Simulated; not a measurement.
# One crystal, many levels of theory: SnTe (puckered layers in the stacking of the orthorhombic crystal), part 2 of 2

What gap does each level of theory give for SnTe (puckered layers in the stacking of the orthorhombic crystal), and in what time?

Density functionals, hybrids and G0W0, plane waves, PAW. Known limits of the many-body steps: finite bands, screening cutoff and k mesh; no spin-orbit coupling in G0W0; screening cutoff under 40 eV in some runs.

So far. Step 3 (PBE+SOC on the 4×4×1 mesh): Over mesh and listed points the gap is 0.416 eV, from k = (0.400, 0.000, 0.000) to k = (0.150, 0.000, 0.000). The least direct gap found is 0.418 eV, at k = (0.400, 0.000, 0.000). On the 4×4×1 mesh alone the same run gives 0.902 eV, so that mesh misses an edge of PBE+SOC: 0.902 − 0.416 = +0.486 eV.

## (5) G0W0@PBE, 4×4×1 mesh, 1489 empty bands, screening to 70 eV, PAW set soft_1 files

G0W0 replaces the xc potential by a self-energy built once from the orbitals of the start. Levels are corrected in the window of bands that the input names, at points of the mesh.

This step: G0W0 on PBE, plane waves, PAW; PAW set soft_1.

input.yaml

```yaml
crystal:
  lattice:
    - [4.6516617179, 0.0, 0.0]
    - [0.0, 4.5012609726, 0.0]
    - [0.0, 0.0, 53.5]
  atoms:
    - { symbol: Sn, position: [0.0794485047, 0.25, 0.3586322393] }
    - { symbol: Sn, position: [0.5790509245, 0.75, 0.4145226432] }
    - { symbol: Te, position: [0.5205384557, 0.75, 0.359492056] }
    - { symbol: Te, position: [0.0186134616, 0.25, 0.4131505321] }
    - { symbol: Sn, position: [0.9240220555, 0.75, 0.5292745012] }
    - { symbol: Sn, position: [0.4240220555, 0.25, 0.4707254988] }
    - { symbol: Te, position: [0.488326598, 0.25, 0.525615315] }
    - { symbol: Te, position: [0.988326598, 0.75, 0.474384685] }
    - { symbol: Sn, position: [0.0790509245, 0.25, 0.5854773568] }
    - { symbol: Sn, position: [0.5794485047, 0.75, 0.6413677607] }
    - { symbol: Te, position: [0.5186134616, 0.75, 0.5868494679] }
    - { symbol: Te, position: [0.0205384557, 0.25, 0.640507944] }
  periodic: [true, true, false]
kpoints:
  mp_grid: { grid: [4, 4, 1] }
hamiltonian:
  xc: pbe
  pseudopotentials: { kind: paw, paw: { folder: soft_1 } }
scf:
  occupations: { method: fixed }
  convergence: { dr2_threshold: 1.0e-10 }
gw:
  n_empty_bands: 1489
  ecut_chi: 70.0
  qp_bands: [v4, c4]
  qp_kpoints: band_edges
  screening: { model: contour_deformation }
```

On the command line:

```
$ dft run input.yaml --threads 3 --pin off --max-ram 92160MiB --backend cuda --events-out ev --progress --plain --runs-dir out --devices 1 --max-vram 13GiB
```

Numbers of over 12 decimals in the logs are rounded to 6 here.

The log of the run:

```text
GPUs: using 1 of 1 available (devices: 1).
[...]
GPU FFT provider: cuFFT
GPU libraries: cuBLAS 13.8.2, cuFFT 12.4.0, cuSOLVER 12.3.4
Crystal: 12 atoms, lattice volume = 1120.201 Å³
Basis set: ecut = 420 eV, 21915 PW (Γ)
Bands: 108, of which v1, the nominal top of the filled ones, is band 90 counted from 1 (89 counted from 0)
Symmetry: 4 space group operations
[...]
k-points: 9 of 16 (time reversal used)
[...]
0    94     -1.6972    -6.6936    -3.7415   -10.4224  0.7394    -1.7099    -1.7099  root
[...]
6    91     -3.3756    -9.3185    -2.7090   -12.0003  0.7377    -3.4029    -3.4029  root
     6    92     -3.3756    -9.3185    -2.7090   -12.0003  0.7377    -3.4029    -3.4029  root
     6    93     -3.3306    -8.5094    -3.0614   -11.6236  0.7368    -3.2777    -3.2778  root
     6    94     -3.3306    -8.5094    -3.0614   -11.6236  0.7368    -3.2777    -3.2778  root
[key lines of the parts left out:]
SCF converged after 14 iterations
Free energy (F): -78029.021945 eV
Fermi energy:    -4.518111 eV
```

Wall time 20 min (1 × NVIDIA H100 80GB HBM3 (shared by 6 runs) with 3 threads of AMD EPYC 7R13 (Zen 3), shared host); peak memory 9.9 GiB; 52 min of CPU time.

This step gave:

```yaml
bands_summed: 1579
plane_waves_in_the_screening_matrix: 1445
g0w0_gap_over_the_corrected_points: 1.016 eV
k_of_the_valence_top: -0.5, 0, 0
k_of_the_conduction_bottom: 0, 0, 0
starting_gap_on_the_mesh: 0.9573 eV
z_at_the_valence_top: 0.7323
z_at_the_conduction_bottom: 0.7389
least_direct_g0w0_gap_over_the_corrected_points: 1.236 eV
```

Over 6 of 9 irreducible mesh points the G0W0 gap is 1.016 eV, from k = (-0.500, 0.000, 0.000) to k = Γ. The PBE gap of this run on the mesh is 0.957 eV. The two states that bound the G0W0 gap lie that far apart at the start, so the correction of the gap is 1.016 − 0.957 = +0.059 eV. The program's warnings for this run: dense eigh gpu declined.

## (6) All levels together

Each gap is the least one over the points named; times are wall times on shared hosts, not benchmarks. A G0W0 time includes the run's own self-consistent start. Runs with listed points see these and the mesh alone, so an edge that moves elsewhere is missed. Rows marked * are further runs, not shown as steps, whose inputs differ from the G0W0 step on the same start in the columns given; solver thresholds can differ too.

| level | mesh | files, cutoff | bands summed, screening | points | gap (eV) | valence top | conduction bottom | least direct gap (eV) | time |
| --- | --- | --- | --- | --- | --- | --- | --- | --- | --- |
| PBE | 4×4×1 | soft_1 PAW, 420 eV | - | mesh and path | 0.483 | (0.400, 0.000, 0.000) | (0.150, 0.000, 0.000) | 0.525 | 20 s |
| PBE+SOC | 4×4×1 | soft_1 PAW, 420 eV | - | mesh and listed points | 0.416 | (0.400, 0.000, 0.000) | (0.150, 0.000, 0.000) | 0.418 | 17 s |
| HSE06 | 4×4×1 | soft_1 PAW, 420 eV | - | mesh and listed points | 0.808 | (0.400, 0.000, 0.000) | (0.150, 0.000, 0.000) | 0.814 | 1.9 min |
| G0W0@PBE* | 4×4×1 | soft_1 PAW, 420 eV | 685, 38 eV | 6 of 9 irreducible mesh points | 0.945 | (-0.500, 0.000, 0.000) | Γ | 1.119 | 60 s |
| G0W0@PBE | 4×4×1 | soft_1 PAW, 420 eV | 1579, 70 eV | 6 of 9 irreducible mesh points | 1.016 | (-0.500, 0.000, 0.000) | Γ | 1.236 | 20 min |

## (7) Summary of results

| Property | Result |
| --- | --- |
| PBE, over mesh and path | 0.483 eV |
| PBE+SOC, over mesh and listed points | 0.416 eV |
| HSE06, over mesh and listed points | 0.808 eV |
| G0W0@PBE (1579 bands, 4×4×1), over 6 of 9 irreducible mesh points | 1.016 eV |
| known limits | finite bands, screening cutoff and k mesh; no spin-orbit coupling in G0W0; screening cutoff under 40 eV in some runs |

What this shows: The rows run from 0.416 eV (PBE+SOC) to 1.016 eV (G0W0@PBE (1579 bands, 4×4×1)). They differ in bands and screening cutoff of G0W0 and the points over which the gap was sought as well as in level, so only pairs that share these are like for like. PBE+SOC against PBE: 0.416 − 0.483 = −0.067 eV, with the same mesh, set of files (read in its fully relativistic form for the spin-orbit run) and cutoff, and both edges at the same k points. The spin-orbit run sees mesh and listed points alone, so its gap is an upper bound: the coupling can move an edge off these points, the more so as this crystal has no centre of inversion, and the change over the zone, its sign included where it is small, is not known. HSE06 against PBE: 0.808 − 0.483 = +0.325 eV, with the same mesh, files and cutoff, and both edges at the same k points. G0W0@PBE (1579 bands, 4×4×1) moves the gap of its own start on the mesh by 1.016 − 0.957 = +0.059 eV, between the same two levels. Over mesh and path, PBE puts the valence top at k = (0.400, 0.000, 0.000) and conduction bottom at k = (0.150, 0.000, 0.000), where no G0W0 correction was computed. The G0W0 gap over the whole zone is therefore not known from this run; at its settings it can only be equal to or under the 1.016 eV found, and no correction is carried over from another point. For the start itself the gap is 0.483 eV over mesh and path and 0.957 eV on the mesh of the G0W0 run. What spin-orbit coupling does to the G0W0 levels was not computed, so no sum with the G0W0 gap is formed. For G0W0@PBE: from 685 bands and 38 eV to 1579 bands and 70 eV the gap moves by 1.016 − 0.945 = +0.071 eV; bands and screening cutoff rise together, so their parts are not told apart. Two runs can't test a law of convergence, so the limit is not known. For G0W0@PBE (1579 bands, 4×4×1): the program's warnings for this run: dense eigh gpu declined. For the further run with 685 bands on the 4×4×1 mesh, the program warns: eigensolver not converged. The G0W0 runs are scalar-relativistic. No pair of G0W0 runs that differ in the mesh alone is shown (4×4×1 is a supercell whose nearest images lie 18 Å apart), so the error from the mesh is not known here. G0W0 is shown with one set of atomic data (soft_1 PAW), so the error from the files is not known here. A screening cutoff under 40 eV is crude: G0W0@PBE with 685 bands at 38 eV.

[Paths, hosts, dates, memory and timing lines, banners, echoed tables and standing remarks are left out of the program output.]

[Logs are printed without paths, hosts, clocks, repeated set-up lines and the standing remarks that a program may print on its own settings, such as how far it seeks lower states.]

[Runs of the session that timed out or met a known fault of the program may be left out.]

[Cells called generated may have been cut or substituted from an entry of the Crystallography Open Database or the Materials Project.]

[Hosts, paths, dates, database ids (printed as entryN), source tags and the programs' standing remarks are cut or masked in the printed files.]
